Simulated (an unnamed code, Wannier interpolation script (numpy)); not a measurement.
## 1 ML Ni on Cu(111), hcp site, 2 substrate layers: anomalous Hall and Nernst conductivities from Wannier functions

How large a transverse current does the Berry curvature of 1 ML Ni on Cu(111), hcp site, 2 substrate layers drive, and how does it follow the filling?

Program: the unnamed code. Level of theory: PBE, plane waves, spinors with spin–orbit coupling; Wannier interpolation. Results are calculated unless marked as measured.

## 1. The starting structure

The cell holds 3 atoms: 2 Cu and 1 Ni. Its edges and angles: a = 2.556 Å, b = 2.556 Å, c = 18.127 Å, α = 90.0°, β = 90.0°, γ = 120.0°. pseudomorphic film on a typed substrate lattice, hard-sphere layer spacings, unrelaxed, 14 A of vacuum. Vacuum lies along c.

Structure file:

```cif
data_structure
_symmetry_space_group_name_H-M 'P 1'
_symmetry_Int_Tables_number 1
_cell_length_a 2.5562
_cell_length_b 2.5562
_cell_length_c 18.1274
_cell_angle_alpha 90.000
_cell_angle_beta 90.000
_cell_angle_gamma 120.000
_cell_volume 102.58
loop_
_atom_site_label
_atom_site_type_symbol
_atom_site_fract_x
_atom_site_fract_y
_atom_site_fract_z
_atom_site_occupancy
Cu1 Cu 0.00000 0.00000 0.38616 1
Cu2 Cu 0.66667 0.33333 0.50129 1
Ni3 Ni 0.00000 0.00000 0.61384 1
```

 

## 2. The state with spin–orbit coupling

Anomalous and spin Hall currents need spin–orbit coupling here, so the states are spinors from the start. The run fixes the density and the energy scale for the windows of the Wannier step. With the coupling on, the direction of the moments lowers the symmetry and decides which components may be finite. A path through the zone is solved too, as a test for the model.

Starting order: parallel moments, majority spin along (0.00, 0.00, 1.00).

input.yaml reads:

```yaml
crystal:
  lattice:
    - [2.556191, 0.0, 0.0]
    - [-1.278096, 2.213726, 0.0]
    - [0.0, 0.0, 18.127407]
  atoms:
    - { symbol: Cu, position: [0.0, 0.0, 0.386156] }
    - { symbol: Cu, position: [0.666667, 0.333333, 0.501292] }
    - { symbol: Ni, position: [0.0, 0.0, 0.613844], spin: 1.0, spin_axis: [0.0, 0.0, 1.0] }
kpoints:
  mp_grid: { grid: [8, 8, 1] }
  band_path:
    path:
      - [0.0, 0.0, 0.0]
      - [0.5000000046, -1.365e-07, 0.0]
      - [0.3333333364, 0.3333331937, 0.0]
      - [0.0, 0.0, 0.0]
    npoints: 15
scf:
  occupations: { method: fermi_dirac, width: 0.05 }
  n_extra_bands: 24
  max_iter: 120
  lower_state_search: "off"
hamiltonian:
  xc: pbe
  pseudopotentials: { kind: nc_fr }
magnetization:
  noncollinear: true
  spin_orbit: true
basis:
  ecutwfc: 930.0
output:
  write_bands: true
  eigenvalues: true
checkpoint:
  write: ck
```

Command:

```sh
dft run input.yaml --threads 4 --pin off --max-ram 10240MiB --backend cpu --events-out ev --progress --plain --runs-dir out
```

Numbers of over 12 decimals in the logs are rounded to 6 here.

Output:

```text
Warning: the atoms were moved onto the symmetric positions of the space group found under crystal.symmetry.tolerance 1.0e-5 (fractional; no operation is sought that the atoms, as they stand in a round, miss by more than twice it, and no atom is moved by as much as it), and the run uses the moved positions. Before a round's move an operation carried an atom to 1.70e-6 Å from where it should land, the largest such dist [...]
Warning: basis.ecutwfc = 930 eV is below the records' recommended 1333.357926 eV, and the density's cutoff is lower with it unless basis.ecutrho_ratio is high enough to keep the records' density cutoff: compare with a run at a higher cutoff
scf.n_extra_bands = 24 over 56 filled bands (N_el = 56.0): the run solves 80 bands
Engine: dft, x86_64-unknown-linux-gnu
Pseudopotentials: kind: nc_fr
Pseudopotential: Cu, nc_fr, valence charge 19, recommended cutoff 1251.723767 eV (normal), Cu.nc_fr.paw (PseudoDojo's, or run here from an input of PseudoDojo's: the run reads no file of this project's for it)
Pseudopotential: Ni, nc_fr, valence charge 18, recommended cutoff 1333.357926 eV (normal), Ni.nc_fr.paw (PseudoDojo's, or run here from an input of PseudoDojo's: the run reads no file of this project's for it)
Functional definition: PBE
  parameter kappa = 0.804
  parameter beta = 0.066725
  exchange = pbe_x(kappa = kappa, mu = beta*pi^2/3)
  correlation = pbe_c(beta = beta)
Crystal: 3 atoms, lattice volume = 102.578 Å³
Basis set: ecut = 930 eV, 6595 PW (Γ)
Bands: 80, of which v1, the nominal top of the filled ones, is band 56 counted from 1 (55 counted from 0)
Symmetry: 3 space group operations + 3 with time reversal
Magnetic group: BNS 156.51 (UNI 1281), of the structure as read, at distance tolerance 4.7e-5 Å
k-points: 15 of 64 (time reversal used)
Projection manifold: j_resolved (fully-relativistic pseudo-atomic orbitals)
Non-local potential: Cu, projectors of the file, l = 0: 2, l = 1: 4, l = 2: 4
Non-local potential: Ni, projectors of the file, l = 0: 2, l = 1: 4, l = 2: 4
Initial density: superposition of atomic densities (neutral atoms: chi_scale 0, normalization atom)
Starting moments: Σ|m| = 1 μB on 1 of 3 sites
Initial wavefunctions: pseudopotential atomic-orbital guess
Functional: x = pbe(κ = 0.804, μ = 0.219515), c = pbe(β = 0.066725)
SCF iter   1: F=—  HF=-14883.996555 eV  |F-HF|=—  |Δ(HF+E_count)|=         —  Δρ=2.23e-1  dr2=1.24e2  dr2_m=1.33e0  ethr=3.10e-3  |M|=5.74e-2 ∫|m|=1.16e-1 μB  |m|>n=1.2e-1 m-floor=1.2e-1 τ_xc=0.0e0 mc-row=1.2e-1  β_m=0.30  ⟨swp⟩=12.8  Hψ=8335  notcnv=0  defer=155
preconditioner: auto → none  [metal: Δε(μ)=0.078 eV  Ē_g=10.876 eV  σ=0.050 eV  W_gap=0.35  n_scr=14 (ndim 8)  ℏωp=20.7 eV  f_vac=0.591  D(μ)=4.00/eV (n_scr^D=14)  sad-step TF]
SCF iter   2: F=—  HF=-14878.623233 eV  |F-HF|=—  |Δ(HF+E_count)|=    5.37e0  Δρ=1.01e-1  dr2=6.92e0  dr2_m=9.18e-2  ethr=3.10e-3  |M|=6.18e-1 ∫|m|=7.22e-1 μB  |m|>n=1.1e-1 m-floor=1.1e-1 τ_xc=1.4e-5 mc-row=1.1e-1 uncertified=3  β_m=1.00  ⟨swp⟩=3.1  Hψ=2922  notcnv=0  defer=222
SCF iter   3: F=—  HF=-14878.591304 eV  |F-HF|=—  |Δ(HF+E_count)|=   3.19e-2  Δρ=6.92e-2  dr2=3.23e1  dr2_m=5.16e-1  ethr=3.10e-3  |M|=1.26e0 ∫|m|=1.32e0 μB  |m|>n=1.0e-1 m-floor=1.0e-1 τ_xc=7.1e-4 mc-row=1.0e-1 uncertified=7  β_m=1.00  ⟨swp⟩=2.1  Hψ=2202  notcnv=0  defer=250
SCF iter   4: F=—  HF=-14878.569126 eV  |F-HF|=—  |Δ(HF+E_count)|=   2.22e-2  Δρ=8.03e-2  dr2=3.00e1  dr2_m=1.52e0  ethr=3.10e-3  |M|=1.87e-1 ∫|m|=3.80e-1 μB  |m|>n=8.9e-2 m-floor=8.9e-2 τ_xc=3.0e-3 mc-row=8.9e-2 uncertified=6  β_m=0.30  ⟨swp⟩=2.9  Hψ=1898  notcnv=0  defer=238
SCF iter   5: F=—  HF=-14877.651656 eV  |F-HF|=—  |Δ(HF+E_count)|=   9.17e-1  Δρ=2.19e-2  dr2=1.88e-1  dr2_m=1.13e-1  ethr=3.10e-3  |M|=5.32e-1 ∫|m|=8.14e-1 μB  |m|>n=6.7e-2 m-floor=6.7e-2 τ_xc=1.6e-3 mc-row=6.7e-2 uncertified=21  β_m=0.30  ⟨swp⟩=1.7  Hψ=1421  notcnv=0  defer=250
SCF iter   6: F=—  HF=-14877.677090 eV  |F-HF|=—  |Δ(HF+E_count)|=   2.54e-2  Δρ=1.85e-2  dr2=5.80e-1  dr2_m=3.75e-2  ethr=3.35e-4  |M|=5.63e-1 ∫|m|=8.48e-1 μB  |m|>n=2.2e-2 m-floor=2.3e-2 τ_xc=1.5e-3 mc-row=2.3e-2 uncertified=30  β_m=1.00  ⟨swp⟩=2.9  Hψ=1880  notcnv=0  defer=246
SCF iter   7: F=—  HF=-14877.637256 eV  |F-HF|=—  |Δ(HF+E_count)|=   3.98e-2  Δρ=5.91e-3  dr2=1.26e-2  dr2_m=8.24e-3  ethr=3.35e-4  |M|=5.26e-1 ∫|m|=7.66e-1 μB  |m|>n=7.5e-3 m-floor=7.5e-3 τ_xc=1.5e-3 mc-row=7.5e-3 uncertified=1  β_m=0.30  ⟨swp⟩=2.3  Hψ=1460  notcnv=0  defer=246
SCF iter   8: F=—  HF=-14877.637872 eV  |F-HF|=—  |Δ(HF+E_count)|=   6.17e-4  Δρ=3.73e-3  dr2=6.61e-3  dr2_m=3.31e-3  ethr=2.25e-5  |M|=5.27e-1 ∫|m|=7.73e-1 μB  |m|>n=1.4e-5 m-floor=1.4e-5 τ_xc=1.6e-3 mc-row=1.4e-5 uncertified=1491  β_m=1.00  ⟨swp⟩=2.1  Hψ=1732  notcnv=0  defer=246
SCF iter   9: F=—  HF=-14877.638570 eV  |F-HF|=—  |Δ(HF+E_count)|=   6.98e-4  Δρ=2.40e-3  dr2=6.17e-3  dr2_m=1.38e-3  ethr=1.18e-5  |M|=5.24e-1 ∫|m|=7.34e-1 μB  |m|>n=2.1e-5 m-floor=2.1e-5 τ_xc=1.7e-3 mc-row=2.1e-5  β_m=0.30  ⟨swp⟩=2.0  Hψ=1456  notcnv=0  defer=246
SCF iter  10: F=—  HF=-14877.638349 eV  |F-HF|=—  |Δ(HF+E_count)|=   2.21e-4  Δρ=1.49e-3  dr2=4.00e-4  dr2_m=5.34e-4  ethr=1.10e-5  |M|=5.25e-1 ∫|m|=7.36e-1 μB  |m|>n=0.0e0 m-floor=0.0e0 τ_xc=2.0e-3 mc-row=0.0e0 uncertified=2  β_m=1.00  ⟨swp⟩=1.5  Hψ=1083  notcnv=0  defer=246
[...]
spin-set hold released at iteration 12 (site moments contracting): the magnetisation degrees of freedom join the quasi-Newton model from the next iteration; the mixer history was flushed
[...]
iter 19 did not close the SCF: its close was put off for a magnetic moment that had not settled (scf_convergence_deferred on its scf_iter line)
SCF iter  19: F=-14877.639024 eV  HF=-14877.639024 eV  |F-HF|=1.75e-8  |Δ(HF+E_count)|=   5.59e-8  Δρ=1.70e-5  dr2=5.07e-8  dr2_m=9.19e-8  ethr=1.52e-10  |M|=5.23e-1 ∫|m|=7.18e-1 μB  |m|>n=0.0e0 m-floor=0.0e0 τ_xc=2.0e-3 mc-row=0.0e0  β_m=0.57  ⟨swp⟩=5.0  Hψ=3090  notcnv=0
SCF iter  20: F=—  HF=-14877.639024 eV  |F-HF|=—  |Δ(HF+E_count)|=   6.27e-8  Δρ=1.51e-5  dr2=1.68e-7  dr2_m=1.80e-8  ethr=9.05e-11  |M|=5.23e-1 ∫|m|=7.18e-1 μB  |m|>n=0.0e0 m-floor=0.0e0 τ_xc=1.9e-3 mc-row=0.0e0  β_m=0.46  ⟨swp⟩=2.7  Hψ=1863  notcnv=0
iter 21 did not close the SCF: its close was put off for a magnetic moment that had not settled (scf_convergence_deferred on its scf_iter line)
SCF iter  21: F=-14877.639024 eV  HF=-14877.639024 eV  |F-HF|=1.82e-8  |Δ(HF+E_count)|=   2.12e-8  Δρ=6.86e-6  dr2=2.40e-8  dr2_m=5.80e-9  ethr=9.05e-11  |M|=5.23e-1 ∫|m|=7.18e-1 μB  |m|>n=0.0e0 m-floor=0.0e0 τ_xc=2.0e-3 mc-row=0.0e0  β_m=0.45  ⟨swp⟩=3.1  Hψ=3907  notcnv=0
iter 22 did not close the SCF: its close was put off for a magnetic moment that had not settled (scf_convergence_deferred on its scf_iter line)
SCF iter  22: F=-14877.639024 eV  HF=-14877.639024 eV  |F-HF|=2.55e-9  |Δ(HF+E_count)|=   1.61e-9  Δρ=3.36e-6  dr2=4.26e-9  dr2_m=2.92e-9  ethr=4.28e-11  |M|=5.23e-1 ∫|m|=7.18e-1 μB  |m|>n=0.0e0 m-floor=0.0e0 τ_xc=2.0e-3 mc-row=0.0e0  β_m=0.54  ⟨swp⟩=2.0  Hψ=3193  notcnv=0
iter 23 did not close the SCF: its close was put off for a magnetic moment that had not settled (scf_convergence_deferred on its scf_iter line)
SCF iter  23: F=-14877.639024 eV  HF=-14877.639024 eV  |F-HF|=4.80e-8  |Δ(HF+E_count)|=   2.73e-9  Δρ=3.69e-6  dr2=4.98e-8  dr2_m=2.00e-9  ethr=7.61e-12  |M|=5.23e-1 ∫|m|=7.18e-1 μB  |m|>n=0.0e0 m-floor=0.0e0 τ_xc=2.0e-3 mc-row=0.0e0  β_m=0.43  ⟨swp⟩=2.1  Hψ=3572  notcnv=0  recentre
SCF iter  24: F=-14877.639024 eV  HF=-14877.639024 eV  |F-HF|=3.28e-8  |Δ(HF+E_count)|=  4.31e-10  Δρ=3.84e-6  dr2=3.36e-8  dr2_m=4.30e-10  ethr=7.61e-12  |M|=5.23e-1 ∫|m|=7.18e-1 μB  |m|>n=0.0e0 m-floor=0.0e0 τ_xc=2.0e-3 mc-row=0.0e0  ⟨swp⟩=2.0  Hψ=3228  notcnv=0
SCF 1 converged in 24 iterations: F = -14877.639024 eV  dr2 = 3.36e-8
NSCF: frozen V_eff on 46 k-points
SCF converged after 24 iterations
Magnetization: |M| = 0.5231 μB,  M = (+0.0000, -0.0000, +0.5231) μB
Absolute magnetization: 0.7184 μB (∫|m|)
  site 0: m = (-0.0000, +0.0000, -0.0112) μB, |m| = 0.0112 μB  (R = 1.05 Å)
  site 1: m = (-0.0000, +0.0000, -0.0204) μB, |m| = 0.0204 μB  (R = 1.04 Å)
  site 2: m = (+0.0000, -0.0000, +0.6111) μB, |m| = 0.6111 μB  (R = 1.04 Å)
Free energy (F): -14877.639024 eV
Harris-Foulkes:  -14877.639024 eV  (|F-HF|=3.28e-8)
Internal energy: -14877.620598 eV  (E = F + TS)
E sigma→0 (E₀):  -14877.629811 eV
Entropy (-TS):   -0.018426 eV (-6.142 meV/atom)
Fermi energy:    2.643859 eV
--- Per-component energies (eV) ---
  E_band       = -1801.995327
  E_kinetic    = 6875.980421
  E_local      = -81119.367548  (includes V_loc(G=0)·N_el)
  E_nonlocal   = -2535.309120
  E_hartree    = 38444.629541
  E_xc         = -1849.041660
  E_vxc        = -1912.566671  (∫ρ·V_xc dr)
  E_ewald      = 25305.487767
  E_smearing   = -0.018426  (= −TS)
  E_closure    = 0.000000  (closes the sum)
  Σ components = -14877.639024   (vs F -14877.639024, Δ=0.00e0)
--- Band table (eV; the first three rows and the last of 15) ---
  k-point 0: bands = [... 52 lower, 1.5884, 1.6160, 1.7348, 1.7871, 2.0355, 2.1273, 2.6690, 2.7639, ... 20 higher]
  k-point 1: bands = [... 52 lower, 1.5115, 1.5627, 1.8920, 1.9299, 2.0630, 2.3451, 2.5815, 2.6919, ... 20 higher]
  k-point 2: bands = [... 52 lower, 1.5899, 1.6223, 1.9196, 2.0072, 2.3783, 2.6100, 3.4540, 3.5735, ... 20 higher]
  k-point 14: bands = [... 52 lower, 2.0339, 2.4249, 5.4484, 5.4883, 5.9550, 5.9681, 6.9253, 7.0668, ... 20 higher]
```

It took 61 s on 4 threads of Intel Xeon Platinum 8488C (Sapphire Rapids), shared host; peak memory 1.9 GiB; 4 min of CPU time.

The column dr2 measures how far the density is from self-consistency, as an energy; F and HF (Harris–Foulkes) agree once it is small.

Numbers from this step:

```
Fermi energy  : 2.644 eV
magnetization : 0.5231 μB
```

Spin moment about the atom, smooth weight 0.5 Å wide by atom:

| atom | x (μB) | y (μB) | z (μB) | size |
| --- | --- | --- | --- | --- |
| Cu1 | 0.000 | 0.000 | -0.012 | 0.012 |
| Cu2 | 0.000 | 0.000 | -0.023 | 0.023 |
| Ni3 | 0.000 | 0.000 | 0.582 | 0.582 |

The run ends ferromagnetic, in the typed pattern.

The cutoff lies under the one recommended for these potentials, to save time; total energies need not be converged at it.

## 3. The Wannier set

Hall sums need up to millions of k-points, far too many to solve directly. Wannier functions carry the Hamiltonian from a coarse mesh to any point. States in the frozen window are kept exactly on the mesh, and the wide outer window gives the s and p orbitals states to project on.

Trial orbitals: Cu 4s, Cu 4p, Cu 3d, Ni 4s, Ni 4p and Ni 3d (54 spinor functions). The windows are counted from the Fermi energy of the run before: outer to 38.0 eV above it, frozen to 2.0 eV.

input.yaml, the sections that differ from step 2:

```yaml
kpoints:
  mp_grid: { grid: [8, 8, 1] }
checkpoint:
  read: ck
  post_process_only: true
output:
  wannier:
    kmesh: [5, 5, 1]
    projections:
      - { species: Cu, l: s, shell: 4 }
      - { species: Cu, l: p, shell: 4 }
      - { species: Cu, l: d, shell: 3 }
      - { species: Ni, l: s, shell: 4 }
      - { species: Ni, l: p, shell: 4 }
      - { species: Ni, l: d, shell: 3 }
    seedname: w
    disentanglement:
      window: [-5.95, 40.64]
      frozen_window: [-5.95, 4.64]
      conv_tol: 1.0e-07
      mix: 1.0
    minimise: true
    stability_check: false
    conv_tol: 1.0e-05
    max_iter: 1500
    write_tb: true
    ahc: { kmesh: [20, 20, 1], sigma_tolerance_s_per_cm: 10.0 }
# crystal, scf, hamiltonian, magnetization, basis: as in step 2
```

Output:

```text
[...]
Cu: the file doesn't list 4p, so it is added from the neutral free atom
Ni: the file doesn't list 4p, so it is added from the neutral free atom
[...]
Crystal: 3 atoms, lattice volume = 102.578 Å³
Basis set: ecut = 930 eV, 6595 PW (Γ)
Bands: 80, of which v1, the nominal top of the filled ones, is band 56 counted from 1 (55 counted from 0)
Symmetry: 3 space group operations + 3 with time reversal
[...]
k-points: 15 of 64 (time reversal used)
Projection manifold: j_resolved (fully-relativistic pseudo-atomic orbitals)
[...]
Stability of the state it starts from, as read at its close in the noncollinear treatment: not read negative (Ritz values of 1 − χ₀K, real part plus size of imaginary part, from 0.45 to 0.46, by its mixing steps under the symmetry group of the SCF that read it)
Starting moments: Σ|m| = 1 μB on 1 of 3 sites; this step starts from the density that it was given
[...]
NSCF: frozen V_eff on 15 k-points
SCF 1: post-processed at a frozen density
[...]
the Wannier pass solved 9 of the 25 points of its mesh, and has the states at the others by symmetry: states obtained by the crystal's operations at points that were solved too leave a residual of 5.89e-13 eV (read by the count's bands and the next), within 1.11e-5 eV
[...]
post-processed at a frozen density (a non-self-consistent diagonalisation pass)
Frozen density: held to its close (this run's Kohn–Sham map moves it by 1.000 times the closing residual that it is held to, a close tighter than 2.5e-8 e/Å³ being held as that figure; up to 4 times is held)
Magnetization: |M| = 0.5231 μB,  M = (+0.0000, -0.0000, +0.5231) μB
Absolute magnetization: 0.7184 μB (∫|m|)
  site 0: m = (-0.0000, +0.0000, -0.0112) μB, |m| = 0.0112 μB  (R = 1.05 Å)
  site 1: m = (-0.0000, +0.0000, -0.0204) μB, |m| = 0.0204 μB  (R = 1.04 Å)
  site 2: m = (+0.0000, -0.0000, +0.6111) μB, |m| = 0.6111 μB  (R = 1.04 Å)
Free energy (F): -14877.639024 eV
[...]
Internal energy: -14877.620598 eV  (E = F + TS)
E sigma→0 (E₀):  -14877.629811 eV
Entropy (-TS):   -0.018426 eV (-6.142 meV/atom)
Fermi energy:    2.643859 eV
[...]
--- Band table (eV; the first three rows and the last of 15) ---
  k-point 0: bands = [... 52 lower, 1.5884, 1.6160, 1.7348, 1.7871, 2.0355, 2.1273, 2.6690, 2.7639, ... 20 higher]
  k-point 1: bands = [... 52 lower, 1.5115, 1.5627, 1.8920, 1.9299, 2.0630, 2.3451, 2.5815, 2.6919, ... 20 higher]
  k-point 2: bands = [... 52 lower, 1.5899, 1.6223, 1.9196, 2.0072, 2.3783, 2.6100, 3.4540, 3.5735, ... 20 higher]
  k-point 14: bands = [... 52 lower, 2.0339, 2.4249, 5.4484, 5.4883, 5.9550, 5.9681, 6.9253, 7.0668, ... 20 higher]
Wannier search: line search 1 of at most 1500: gauge-dependent spread (as the search counts it) 22.1207222 Å², largest recent change 6.0e0 Å² against conv_tol 1.0e-5 Å², 0 stops escaped
[...]
WARN: <dir> 290 periodic images of 290 elements of H(R) lie 4.88e-4 to 1.95e-3 Å beyond their element's nearest image, near the 9.77e-4 Å window within which an element is shared among its images; whether they share it moves the interpolated H(k) by 3.0e-2 eV (Frobenius norm, root mean square over the Brillouin zone); at the model's own mesh points H(k) does not change
```

The job ended after 1.7 min (4 threads; peak memory 2.6 GiB).

Read from the output:

```
gauge-invariant spread      : 31.35 Å²
total spread                : 40.23 Å²
line searches of the spread : 944
subspace iterations         : 223
```

w.ahc.toml

```text
mesh = [20, 20, 1]
sigma_tolerance_s_per_cm = 10.0
# the errors of sigma are of its sum over the zone: they say nothing of the Wannier model that is summed
dis_n_iter = 223
dis_converged = true
minimise_n_iter = 944
minimise_converged = true
minimise_end = "settled"
b_vectors_match_mmn = true
fermi_source = "both-meshes"

[[fermi]]
fermi_ev = 2.6616
sigma_source = "wannier-interpolation"
sigma_s_per_cm = [-2.4780, -0.8037, 777.8576]

[fermi.scan]
fermi_ev = 2.6616
bz_sum = "stratified"
sigma_s_per_cm = [-2.4780, -0.8037, 777.8576]
sigma_error_s_per_cm = [1.5201, 1.4186, 5.5963]
stratified_sigma_s_per_cm = [-2.4780, -0.8037, 777.8576]
stratified_standard_error_s_per_cm = [1.5201, 1.4186, 5.5963]
near_crossing_error_s_per_cm = 9.6471
filled_states_min_max = [29, 35]
cells_refined = 170

[fermi.scan.terms_ang2]
omega_bar = [0.0000, 0.0000, -0.0017]
d_a = [0.0104, 0.0033, 0.0156]
d_d = [0.0000, 0.0000, -3.2919]
```

[end of part 1 of 2]

[Logs and program files are shortened in this print: banners, set-up blocks, solver, clock and traceback lines can be left out without a mark of their own.]

[Logs are printed without paths, hosts, clocks, repeated set-up lines and the standing remarks that a program may print on its own settings, such as how far it seeks lower states.]

[Hosts, paths, dates, database ids (printed as entryN), source tags and the programs' standing remarks are cut or masked in the printed files.]

[Where a cell is said to come from a database of computed structures, the database is the Materials Project.]

[Lattice constants of own cells that a recipe calls measured were typed without a cited source.]
